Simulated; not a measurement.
**What other settings do to the phonons of Mo2NO2 monolayer**

Which inputs matter for the phonons of Mo2NO2 monolayer, and which break the run?

Program: an electronic-structure code. Level of theory: DFT PBEsol, scalar-relativistic, plane waves, PAW. Results are calculated unless marked as measured.

### 1. The structure

The cell holds 5 atoms: 1 N, 2 Mo and 2 O. Cell: a = 3.128 Å, b = 3.128 Å, c = 32.600 Å, α = 90.0°, β = 90.0°, γ = 120.0°. Vacuum lies along c.

Coordinates:

```cif
data_structure
_symmetry_space_group_name_H-M 'P 1'
_symmetry_Int_Tables_number 1
_cell_length_a 3.1278
_cell_length_b 3.1278
_cell_length_c 32.6000
_cell_angle_alpha 90.000
_cell_angle_beta 90.000
_cell_angle_gamma 120.000
_cell_volume 276.20
loop_
_atom_site_label
_atom_site_type_symbol
_atom_site_fract_x
_atom_site_fract_y
_atom_site_fract_z
_atom_site_occupancy
N1 N 0.00000 0.00000 0.30675 1
Mo2 Mo 0.33333 0.66667 0.33852 1
Mo3 Mo 0.66667 0.33333 0.27498 1
O4 O 0.66667 0.33333 0.37001 1
O5 O 0.33333 0.66667 0.24349 1
```

### 2. Zone-centre response

The cell comes from relaxations at this level that are not shown. The zone centre comes first: it holds the modes that light can see, as far as symmetry allows. No field response is asked, since the mesh shows no gap.

input.yaml

```yaml
crystal:
  lattice:
    - [3.1277744148, 0.0, 0.0]
    - [-1.5638872074, 2.7087321005, 0.0]
    - [0.0, 0.0, 32.6]
  atoms:
    - { symbol: "N", position: [0.0, 0.0, 0.3067484663] }
    - { symbol: Mo, position: [0.3333333333, 0.6666666667, 0.3385189322] }
    - { symbol: Mo, position: [0.6666666667, 0.3333333333, 0.2749780003] }
    - { symbol: O, position: [0.6666666667, 0.3333333333, 0.370008073] }
    - { symbol: O, position: [0.3333333333, 0.6666666667, 0.2434888595] }
  periodic: [true, true, false]
kpoints:
  mp_grid: { grid: [18, 18, 1] }
hamiltonian:
  xc: pbesol
scf:
  occupations: { method: methfessel_paxton, width: 0.15 }
output:
  eigenvalues: true
phonons:
  method: dfpt
```

The run is started by

```console
> dft run input.yaml --threads 8 --pin off --max-ram 14336MiB --backend cpu --events-out ev --progress --plain --runs-dir out
```

Numbers of over 12 decimals in the logs are rounded to 6 here.

What it wrote:

```text
Warning: crystal.symmetry: narrowed to the stabiliser of the run's FFT grids — unitary ops 12 → 6. A phonons.method: dfpt run fills in the rows of the dynamical matrix that it does not solve by its symmetry operations, which is exact only for operations that map its FFT grids onto themselves: filled in by any other, the frequencies could depend on the order in which like atoms are typed, or, by more than the grids' own error, on where the crystal sits among the grids' points. Excluded: 6 operations. The run can therefore solve more perturbations, solve them on more k-points, or both, and cost more. [rest of the remark cut]
Engine: dft, aarch64-unknown-linux-gnu
Pseudopotentials: kind: paw
Pseudopotential: N, paw, valence charge 5, recommended cutoff 420 eV (normal), N.paw
Pseudopotential: Mo, paw, valence charge 14, recommended cutoff 420 eV (normal), Mo.paw
Pseudopotential: O, paw, valence charge 6, recommended cutoff 420 eV (normal), O.paw
Functional definition: PBEsol
  exchange = pbesol_x
  correlation = pbesol_c
Crystal: 5 atoms, lattice volume = 276.197 Å³
Basis set: ecut = 420 eV, 5353 PW (Γ), exchange–correlation on 48×48×450 points (8 copies of the dense FFT grid, shifted against one another)
Bands: 28, of which v1, the nominal top of the filled ones, is band 23 counted from 1 (22 counted from 0)
Symmetry: 12 space group operations
k-points: 91 of 324 (irreducible under 2 space group operations, time reversal used)
Non-local potential: N, projectors of the file, l = 0: 2, l = 1: 2, l = 2: 1
Non-local potential: Mo, projectors of the file, l = 0: 3, l = 1: 2, l = 2: 2, l = 3: 1
Non-local potential: O, projectors of the file, l = 0: 2, l = 1: 2, l = 2: 1
PAW form: soft (Blöchl's): semilocal exchange-correlation on the pseudo side does not see the compensation charge
PAW frozen core: N, regenerated for the run's functional, and the local potential with it (the file was generated under x = pbe(κ = 0.804, μ = 0.219515), c = pbe(β = 0.066725))
PAW frozen core: Mo, regenerated for the run's functional, and the local potential with it (the file was generated under x = pbe(κ = 0.804, μ = 0.219515), c = pbe(β = 0.066725))
PAW frozen core: O, regenerated for the run's functional, and the local potential with it (the file was generated under x = pbe(κ = 0.804, μ = 0.219515), c = pbe(β = 0.066725))
PAW one-centre angular grid: N, 110 points (default); XC on 64 Gauss nodes
PAW one-centre angular grid: Mo, 590 points (default); XC on 64 Gauss nodes
PAW one-centre angular grid: O, 110 points (default); XC on 64 Gauss nodes
Initial density: superposition of atomic densities (neutral atoms: chi_scale 0, normalization atom), corrected by the library's trained network
Initial wavefunctions: pseudopotential atomic-orbital guess
Functional: x = pbesol(κ = 0.804, μ = 0.123457), c = pbesol(β = 0.046)
SCF iter   1: F=—  HF=-11295.773987 eV  |F-HF|=—  |Δ(HF+E_count)|=         —  Δρ=6.14e-3  dr2=8.25e-2  ethr=1.77e-3  ⟨swp⟩=13.4  Hψ=20271  notcnv=0
preconditioner: auto → LDOS  [metal: Δε(μ)=0.030 eV  Ē_g=9.406 eV  σ=0.150 eV  W_gap=0.17  n_scr=20 (ndim 8)  ℏωp=12.0 eV  f_vac=0.789  D(μ)=2.75/eV (n_scr^D=12)  β→1.0]
SCF iter   2: F=—  HF=-11295.776151 eV  |F-HF|=—  |Δ(HF+E_count)|=   2.16e-3  S|Δr|=    0.00e0  Δρ=4.66e-3  dr2=6.90e-2  ethr=1.83e-4  ⟨swp⟩=3.2  Hψ=7150  notcnv=0  defer=88
SCF iter   3: F=—  HF=-11295.761027 eV  |F-HF|=—  |Δ(HF+E_count)|=   1.51e-2  S|Δr|=    0.00e0  Δρ=5.92e-4  dr2=9.03e-4  ethr=1.53e-4  ⟨swp⟩=3.1  Hψ=4954  notcnv=0  defer=88
SCF iter   4: F=—  HF=-11295.760939 eV  |F-HF|=—  |Δ(HF+E_count)|=   8.81e-5  S|Δr|=    0.00e0  Δρ=1.15e-4  dr2=1.78e-5  ethr=2.01e-6  ⟨swp⟩=4.1  Hψ=6773  notcnv=0  defer=88
SCF iter   5: F=—  HF=-11295.760947 eV  |F-HF|=—  |Δ(HF+E_count)|=   7.33e-6  S|Δr|=    0.00e0  Δρ=2.56e-5  dr2=1.21e-6  ethr=3.95e-8  ⟨swp⟩=4.0  Hψ=6724  notcnv=0  defer=88
SCF iter   6: F=—  HF=-11295.760748 eV  |F-HF|=—  |Δ(HF+E_count)|=   1.99e-4  S|Δr|=    0.00e0  Δρ=7.55e-6  dr2=7.73e-8  ethr=2.70e-9  ⟨swp⟩=3.2  Hψ=5927  notcnv=0  defer=26
SCF iter   7: F=—  HF=-11295.760748 eV  |F-HF|=—  |Δ(HF+E_count)|=   3.94e-7  S|Δr|=    0.00e0  Δρ=1.44e-6  dr2=2.47e-9  ethr=1.72e-10  ⟨swp⟩=3.5  Hψ=6204  notcnv=0  defer=20
SCF iter   8: F=—  HF=-11295.760748 eV  |F-HF|=—  |Δ(HF+E_count)|=   8.78e-8  S|Δr|=    0.00e0  Δρ=4.11e-7  dr2=2.38e-10  ethr=5.48e-12  ⟨swp⟩=3.6  Hψ=6292  notcnv=0  defer=17
SCF iter   9: F=-11295.760748 eV  HF=-11295.760748 eV  |F-HF|=1.02e-9  |Δ(HF+E_count)|=   2.04e-8  S|Δr|=    0.00e0  Δρ=7.88e-8  dr2=9.72e-12  ethr=1.00e-12  ⟨swp⟩=20.3  Hψ=26485  notcnv=0
SCF 1 converged in 9 iterations: F = -11295.760748 eV  dr2 = 9.72e-12
  greatest PAW one-centre occupation: 0.999 electrons in one spin orbital (limit 2), on the Mo atom at site 2 (counted from 0), in its partial waves of l = 0
DFPT response loops at Γ: preconditioner auto → none (partly filled bands, converged f_vac=0.788); β = 0.50; Broyden in place of MSR1
SCF converged after 9 iterations
Stability not checked: this state was not tested for a lower state beside it, because cold or Methfessel-Paxton smearing, or corrected tetrahedra, fill the levels in a way that the test cannot read (fill_not_monotonic; see scf.lower_state_search)
Free energy (F): -11295.760748 eV
Harris-Foulkes:  -11295.760748 eV  (|F-HF|=1.02e-9)
Internal energy: -11295.760730 eV  (E = F + TS)
E sigma→0 (E₀):  -11295.760744 eV
Entropy (-TS):   -0.000018 eV (-0.004 meV/atom)
Fermi energy:    -6.084558 eV
--- Per-component energies (eV) ---
  E_band       = -1172.460449
  E_kinetic    = 1365.469177
  E_local      = -143408.954090  (includes V_loc(G=0)·N_el)
  E_nonlocal   = 430.295993
  E_hartree    = 70770.026897
  E_xc         = -570.246264
  E_vxc        = -720.237233  (∫ρ·V_xc dr)
  E_paw        = -6713.605041  (= ΣΔE_a)
  E_vpaw       = -379.093370  (= ΣTr[D̂ρ^β])
  E_aug_tail   = 0.005032  (compensation charges beyond the density's cutoff)
  E_ewald      = 66830.730294
  E_core_change = 0.517273  (= ΣΔE_core)
  E_smearing   = -0.000018  (= −TS)
  E_closure    = 0.000000  (closes the sum)
  Σ components = -11295.760748   (vs F -11295.760748, Δ=0.00e0)
--- Band table (eV; the first three rows and the last of 91) ---
  k-point 0: bands = [... 19 lower, -9.1651, -8.6640, -8.6640, -6.4095, -5.3289, -5.3289, -4.4290, -3.4623, ... 1 higher]
  k-point 1: bands = [... 19 lower, -9.0836, -8.3593, -8.3405, -6.5170, -5.3046, -5.2049, -4.4154, -3.5227, ... 1 higher]
  k-point 2: bands = [... 19 lower, -8.9592, -8.0547, -7.8817, -6.6356, -5.2128, -4.9848, -4.3774, -3.6210, ... 1 higher]
  k-point 90: bands = [... 19 lower, -9.6520, -7.5011, -6.7971, -6.1201, -4.8561, -4.2608, -4.0552, -3.2381, ... 1 higher]
--- Phonons (Γ-DFPT): 10 representative perturbations + reference, on 91 of 324 k-points (Σ response iterations 62) ---
  ASR residual: 5.528e-5 → 0.000e0 eV/Å²; symmetrization residual: 1.110e-5 eV/Å²
  The last average, over the group as it would stand without the narrowing to the FFT grids, took up to 1.879e-6 eV/Å² of the zone centre's force constants
  ASR residual per site (eV/Å²): 2.72e-5 5.36e-5 5.53e-5 1.48e-5 1.24e-5
  Γ frequencies (cm⁻¹): 0.00 0.00 0.00 148.36 148.36 285.79 360.97 360.97 393.45 393.45 479.82 537.34 542.65 685.23 685.23
  non-analytic LO–TO correction: not included (Born effective charges unavailable; polar crystals: no LO–TO splitting at Γ)
```

Run time: 2.6 min. Hardware: 8 threads of Arm Neoverse V2, shared host; peak memory 2.5 GiB; 19 min of CPU time.

This run has no spin polarisation, although Mo can carry a moment.

This step gave:

```
gap on the k-mesh                                       : 0 eV
sum-rule residual before enforcement                    : 5.53e-5 eV/Å²
point group                                             : -3m
area per atom                                           : 1.694 Å²
highest optical mode at the zone centre (no LO-TO term) : 685.2 cm⁻¹
lowest optical zone-centre mode                         : 148.4 cm⁻¹
```

Patterns of degenerate modes are one choice out of their space. Modes at Γ, with each element's share of the kinetic energy:

```tsv
mode	frequency (cm⁻¹)	symmetry	N %	Mo %	O %
1	0.0	acoustic	6	81	13
2	0.0	acoustic	6	81	13
3	0.0	acoustic	6	81	13
4	148.4	Eg	0	93	7
5	148.4	Eg	0	93	7
6	285.8	A1g	0	83	17
7	361.0	Eu	1	16	84
8	361.0	Eu	1	16	84
9	393.4	Eg	0	7	93
10	393.4	Eg	0	7	93
11	479.8	A2u	67	15	17
12	537.3	A2u	27	4	69
13	542.6	A1g	0	17	83
14	685.2	Eu	94	4	3
15	685.2	Eu	94	4	3
```

Displacements in mode 4 (148.4 cm⁻¹), the largest set to 1:
```
N1   0.00  0.00  0.00
Mo2  1.00 -0.10  0.00
Mo3 -1.00  0.10  0.00
O4   0.68 -0.07  0.00
O5  -0.68  0.07  0.00
```

Displacements in mode 11 (479.8 cm⁻¹), the largest set to 1:
```
N1   0.00  0.00  1.00
Mo2  0.00  0.00 -0.13
Mo3  0.00  0.00 -0.13
O4   0.00  0.00  0.34
O5   0.00  0.00  0.34
```

Before it was imposed, the acoustic sum rule was missed by 5.5e-5 eV/Å². Small misses are needed for a sound result but don't prove that mesh and cutoff are converged. The lowest optical mode is real, 148 cm⁻¹.

### 3. The dispersion

Stability and thermal properties need the whole zone. Linear response on a 3×3×1 q mesh gives force constants as far as a supercell of that size would.

input.yaml, as its differences from that of step 2:

```diff
@@ -22 +22,10 @@
   method: dfpt
+  qmesh: [3, 3, 1]
+  temperatures: { t_max: 1000, t_step: 50 }
+  qpath:
+    path:
+      - [0.0, 0.0, 0.0]
+      - [0.5, 0.0, 0.0]
+      - [0.33333333, 0.33333333, 0.0]
+      - [0.0, 0.0, 0.0]
+    npoints: 10
```

What it wrote:

```text
[...]
Crystal: 5 atoms, lattice volume = 276.197 Å³
Basis set: ecut = 420 eV, 5353 PW (Γ), exchange–correlation on 48×48×450 points (8 copies of the dense FFT grid, shifted against one another)
Bands: 28, of which v1, the nominal top of the filled ones, is band 23 counted from 1 (22 counted from 0)
Symmetry: 12 space group operations
k-points: 37 of 324 (irreducible under 6 space group operations, time reversal used)
[...]
SCF iter   1: F=—  HF=-11295.773969 eV  |F-HF|=—  |Δ(HF+E_count)|=         —  Δρ=6.13e-3  dr2=8.22e-2  ethr=1.77e-3  ⟨swp⟩=13.6  Hψ=8292  notcnv=0
[...]
SCF iter   9: F=-11295.760748 eV  HF=-11295.760748 eV  |F-HF|=5.13e-10  |Δ(HF+E_count)|=   1.07e-8  S|Δr|=    0.00e0  Δρ=6.07e-8  dr2=6.58e-12  ethr=1.00e-12  ⟨swp⟩=22.2  Hψ=10167  notcnv=0
SCF 1 converged in 9 iterations: F = -11295.760748 eV  dr2 = 6.58e-12
[...]
phonons: the bands overlap, so this run is a metal and interpolates without the dipole-dipole term. If the crystal is really an insulator or semiconductor, its LO-TO splitting is missing
NSCF: frozen V_eff on 37 k-points
[...]
DFPT response loops at q = (0, 0, 0) (fractional): preconditioner auto → none (partly filled bands, converged f_vac=0.788); β = 0.50; Broyden in place of MSR1
[...]
SCF converged after 9 iterations
[...]
Free energy (F): -11295.760748 eV
[...]
Internal energy: -11295.760730 eV  (E = F + TS)
E sigma→0 (E₀):  -11295.760744 eV
Entropy (-TS):   -0.000018 eV (-0.004 meV/atom)
Fermi energy:    -6.084558 eV
[...]
--- Band table (eV; the first three rows and the last of 37) ---
  k-point 0: bands = [... 19 lower, -9.1651, -8.6640, -8.6640, -6.4095, -5.3289, -5.3289, -4.4290, -3.4623, ... 1 higher]
  k-point 1: bands = [... 19 lower, -9.0836, -8.3593, -8.3405, -6.5170, -5.3046, -5.2049, -4.4154, -3.5227, ... 1 higher]
  k-point 2: bands = [... 19 lower, -8.9592, -8.0547, -7.8817, -6.6356, -5.2128, -4.9848, -4.3774, -3.6210, ... 1 higher]
  k-point 36: bands = [... 19 lower, -10.2359, -6.9597, -6.9597, -6.8129, -4.4775, -4.4775, -3.8337, -2.1182, ... 1 higher]
--- Phonons (Γ-DFPT): 10 representative perturbations + reference (Σ response iterations 49) ---
  ASR residual: 4.810e-5 → 0.000e0 eV/Å²; symmetrization residual: 1.049e-5 eV/Å²
[...]
ASR residual per site (eV/Å²): 1.10e-5 4.43e-5 4.81e-5 1.29e-5 1.74e-5
[...]
--- Phonons (arbitrary-q DFPT): 3 irreducible q on the 3×3×1 mesh ---
  q = [0.0000, 0.0000, 0.0000] (star 1, of the zone-centre solve; hermiticity 7.25e-7, symmetrization 1.01e-14, taken by the last average 1.12e-7): -0.00 -0.00 -0.00 148.36 148.36 285.79 360.97 360.97 393.45 393.45 479.82 537.34 542.65 685.23 685.23
  q = [0.0000, 0.3333, 0.0000] (star 6, 15 solved perturbations on 171 of 324 k-point pairs; hermiticity 6.57e-7, symmetrization 6.21e-11, taken by the last average 1.85e-7): -129.64 -78.63 116.31 174.81 190.93 246.37 373.12 377.22 388.40 415.58 479.81 498.28 524.29 694.30 697.13
  q = [0.3333, 0.3333, 0.0000] (star 2, 10 solved perturbations in 1175 linear systems a pass and spin channel, the states on 171 of 324 k-point pairs; hermiticity 4.27e-7, symmetrization 1.93e-7, taken by the last average 2.01e-7): 48.54 55.47 55.47 176.56 176.56 320.61 376.39 376.39 386.18 409.58 474.18 474.18 514.49 708.76 708.76
  sum rule: each row above includes the acoustic sum rule's correction from the zone centre's row sums; it moved no ω² by more than (0.54 cm⁻¹)²
  mesh force constants: q→R imaginary residual 0.00e0; ASR residual 4.810e-5 → 0.000e0 eV/Å²; symmetrization residual 2.132e-14 eV/Å²
  interpolated dispersion: 31 rows × 15 modes
  density of states and harmonic sums: on the 24×24×1 q-mesh, interpolated from the force constants of a 3×3×1 supercell (no non-analytic term)
  largest difference from the sums on the solved wave vectors: F 5.09e-2 eV, S 7.02e-5 and C_V 2.08e-5 eV/K
  zero-point energy: 0.320906 eV/cell   skipped modes (ω ≤ 0): 115, of them read as no rigid motion or as one in doubt: 112 (1.885e0 modes/cell left out, lowest -147.61 cm⁻¹)   left out of the sums: 1.26e-1 of the cell's modes: C_V's classical limit lies that fraction below 3 k_B per atom; for a crystal, a wire or a layer, F and S can be off by more, and a phonons.interpolated_qmesh denser along its periods is the remedy for the sampling
```

Wall time 9.7 min (8 threads); peak memory 3.1 GiB; 75 min of CPU time.

This step gave:

```
sum-rule residual before enforcement                    : 4.81e-5 eV/Å²
lowest frequency on the path                            : -147.6 cm⁻¹
highest frequency on the path or at a solved wavevector : 709.8 cm⁻¹
lowest mode on the q mesh (acoustic modes at Γ apart)   : -129.6 cm⁻¹
```

Frequencies (cm⁻¹) solved at each irreducible wavevector; negative means imaginary. Frequencies by wavevector, by row:

```tsv
q in reciprocal lattice units	star	mode 1	mode 2	mode 3	mode 4	mode 13	mode 14	mode 15
0 0 0	1	0	0	0	148.4	542.6	685.2	685.2
0 0.3333 0	6	-129.6	-78.6	116.3	174.8	524.3	694.3	697.1
0.3333 0.3333 0	2	48.5	55.5	55.5	176.6	514.5	708.8	708.8
```

Symmetry leaves 3 wavevectors to solve. The lowest mode among them, the acoustic zeros apart, lies at q = (0, 0.333, 0) and is imaginary, 129.6i cm⁻¹, so the energy falls along it. Between them the interpolated path dips to 148i cm⁻¹.

### 4. Test: a path without a q mesh

The change under test: a path without a q mesh. Against the base run the input also has a cap on SCF iterations.

input.yaml, the sections that differ from step 3:

```yaml
scf:
  occupations: { method: methfessel_paxton, width: 0.15 }
  max_iter: 80
phonons:
  method: dfpt
  qpath: { path: [[0, 0, 0], [0.5, 0, 0]], npoints: 10 }
# crystal, kpoints, hamiltonian, output: as in step 3
```

What it wrote:

```text
Error: invalid value for `phonons.qpath`: set with method: dfpt but no qmesh — the dispersion is interpolated from the force constants that qmesh's solves give; without qmesh the run has at most the zone centre's force constants, and it interpolates nothing from them; set qmesh ([4, 4, 4], say), the mesh of wave vectors that is solved, alongside qpath
```

The job ended after 0.01 s (8 threads; peak memory 0.11 GiB).

The input was rejected at the start.

The program's message: “Error: invalid value for `phonons.qpath`: set with method: dfpt but no qmesh — the dispersion is interpolated from the force constants that qmesh's solves give; without qmesh the run has at most the z …”

The fault put into the input: a path without a q mesh.

(Continued in part 2 of 2.)

[Logs are printed without paths, hosts, clocks, repeated set-up lines and the standing remarks that a program may print on its own settings, such as how far it seeks lower states.]

[Hosts, paths, dates, database ids (printed as entryN), source tags and the programs' standing remarks are cut or masked in the printed files.]
